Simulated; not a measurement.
The transmission against energy computed for (4,1) C nanotube, vacancy of one C.

Level of theory: DFT PBE, plane waves, PAW; transmission of a junction in a wire. Run with cutoff 350 eV, 1×1×4 k-mesh, Fermi-Dirac occupations, smearing width 0.05 eV, collinear spin, defect vacancy of one C, PAW set soft 2, starting moments on C, summing to 0.9 μB. The run is spin-polarised, with a total moment of 0.91 μB a cell (absolute 1.39). The program's warnings: cutoff below recommended and xc potential rough in thin density. The program calls the step of the lead's Hamiltonian too large. The largest term of its error estimate for the conductance is 502 %.

The transmission by energy, zero at the Fermi level:

| energy (eV) | spin up | spin down |
| --- | --- | --- |
| -1.26 | 1.42 | 1.20 |
| -1.19 | 1.62 | 1.08 |
| -1.16 | 1.53 | 1.03 |
| -1.01 | 0.999 | 0.966 |
| -0.91 | 0.898 | 0.986 |
| -0.77 | 0.949 | 1.08 |
| -0.67 | 1.06 | 1.19 |
| -0.53 | 1.21 | 1.33 |
| -0.42 | 2.35 | 2.56 |
| -0.39 | 2.45 | 2.65 |
| -0.32 | 1.85 | 1.98 |
| -0.21 | 2.77 | 2.92 |
| -0.17 | 2.69 | 2.86 |
| -0.07 | 2.57 | 2.78 |
| 0.00 | 2.50 | 2.76 |
| 0.07 | 2.43 | 2.77 |
| 0.17 | 2.35 | 2.75 |
| 0.32 | 2.04 | 2.02 |
| 0.39 | 2.23 | 1.93 |
| 0.42 | 2.12 | 1.80 |
| 0.53 | 0.751 | 0.674 |
| 0.67 | 1.22 | 0.436 |
| 0.77 | 1.36 | 0.683 |
| 0.91 | 1.24 | 1.02 |
| 1.01 | 1.00 | 0.696 |
| 1.16 | 2.32 | 2.07 |
| 1.26 | 2.57 | 2.33 |

Read off the main features.

At the Fermi level the transmission is 2.50 (spin up) and 2.76 (spin down). Each channel passes at most one electron wave, so a value between whole numbers means that at least one channel is partly reflected.

The run (SCF, transmission and DOS, PBE, spin-polarised, C, 111 atoms, k-mesh 1×1×4, cutoff 350 eV) took 64 min on 4 threads of Arm Neoverse V1, shared host.

[Hosts, paths, dates, database ids (printed as entryN), source tags and the programs' standing remarks are cut or masked in the printed files.]
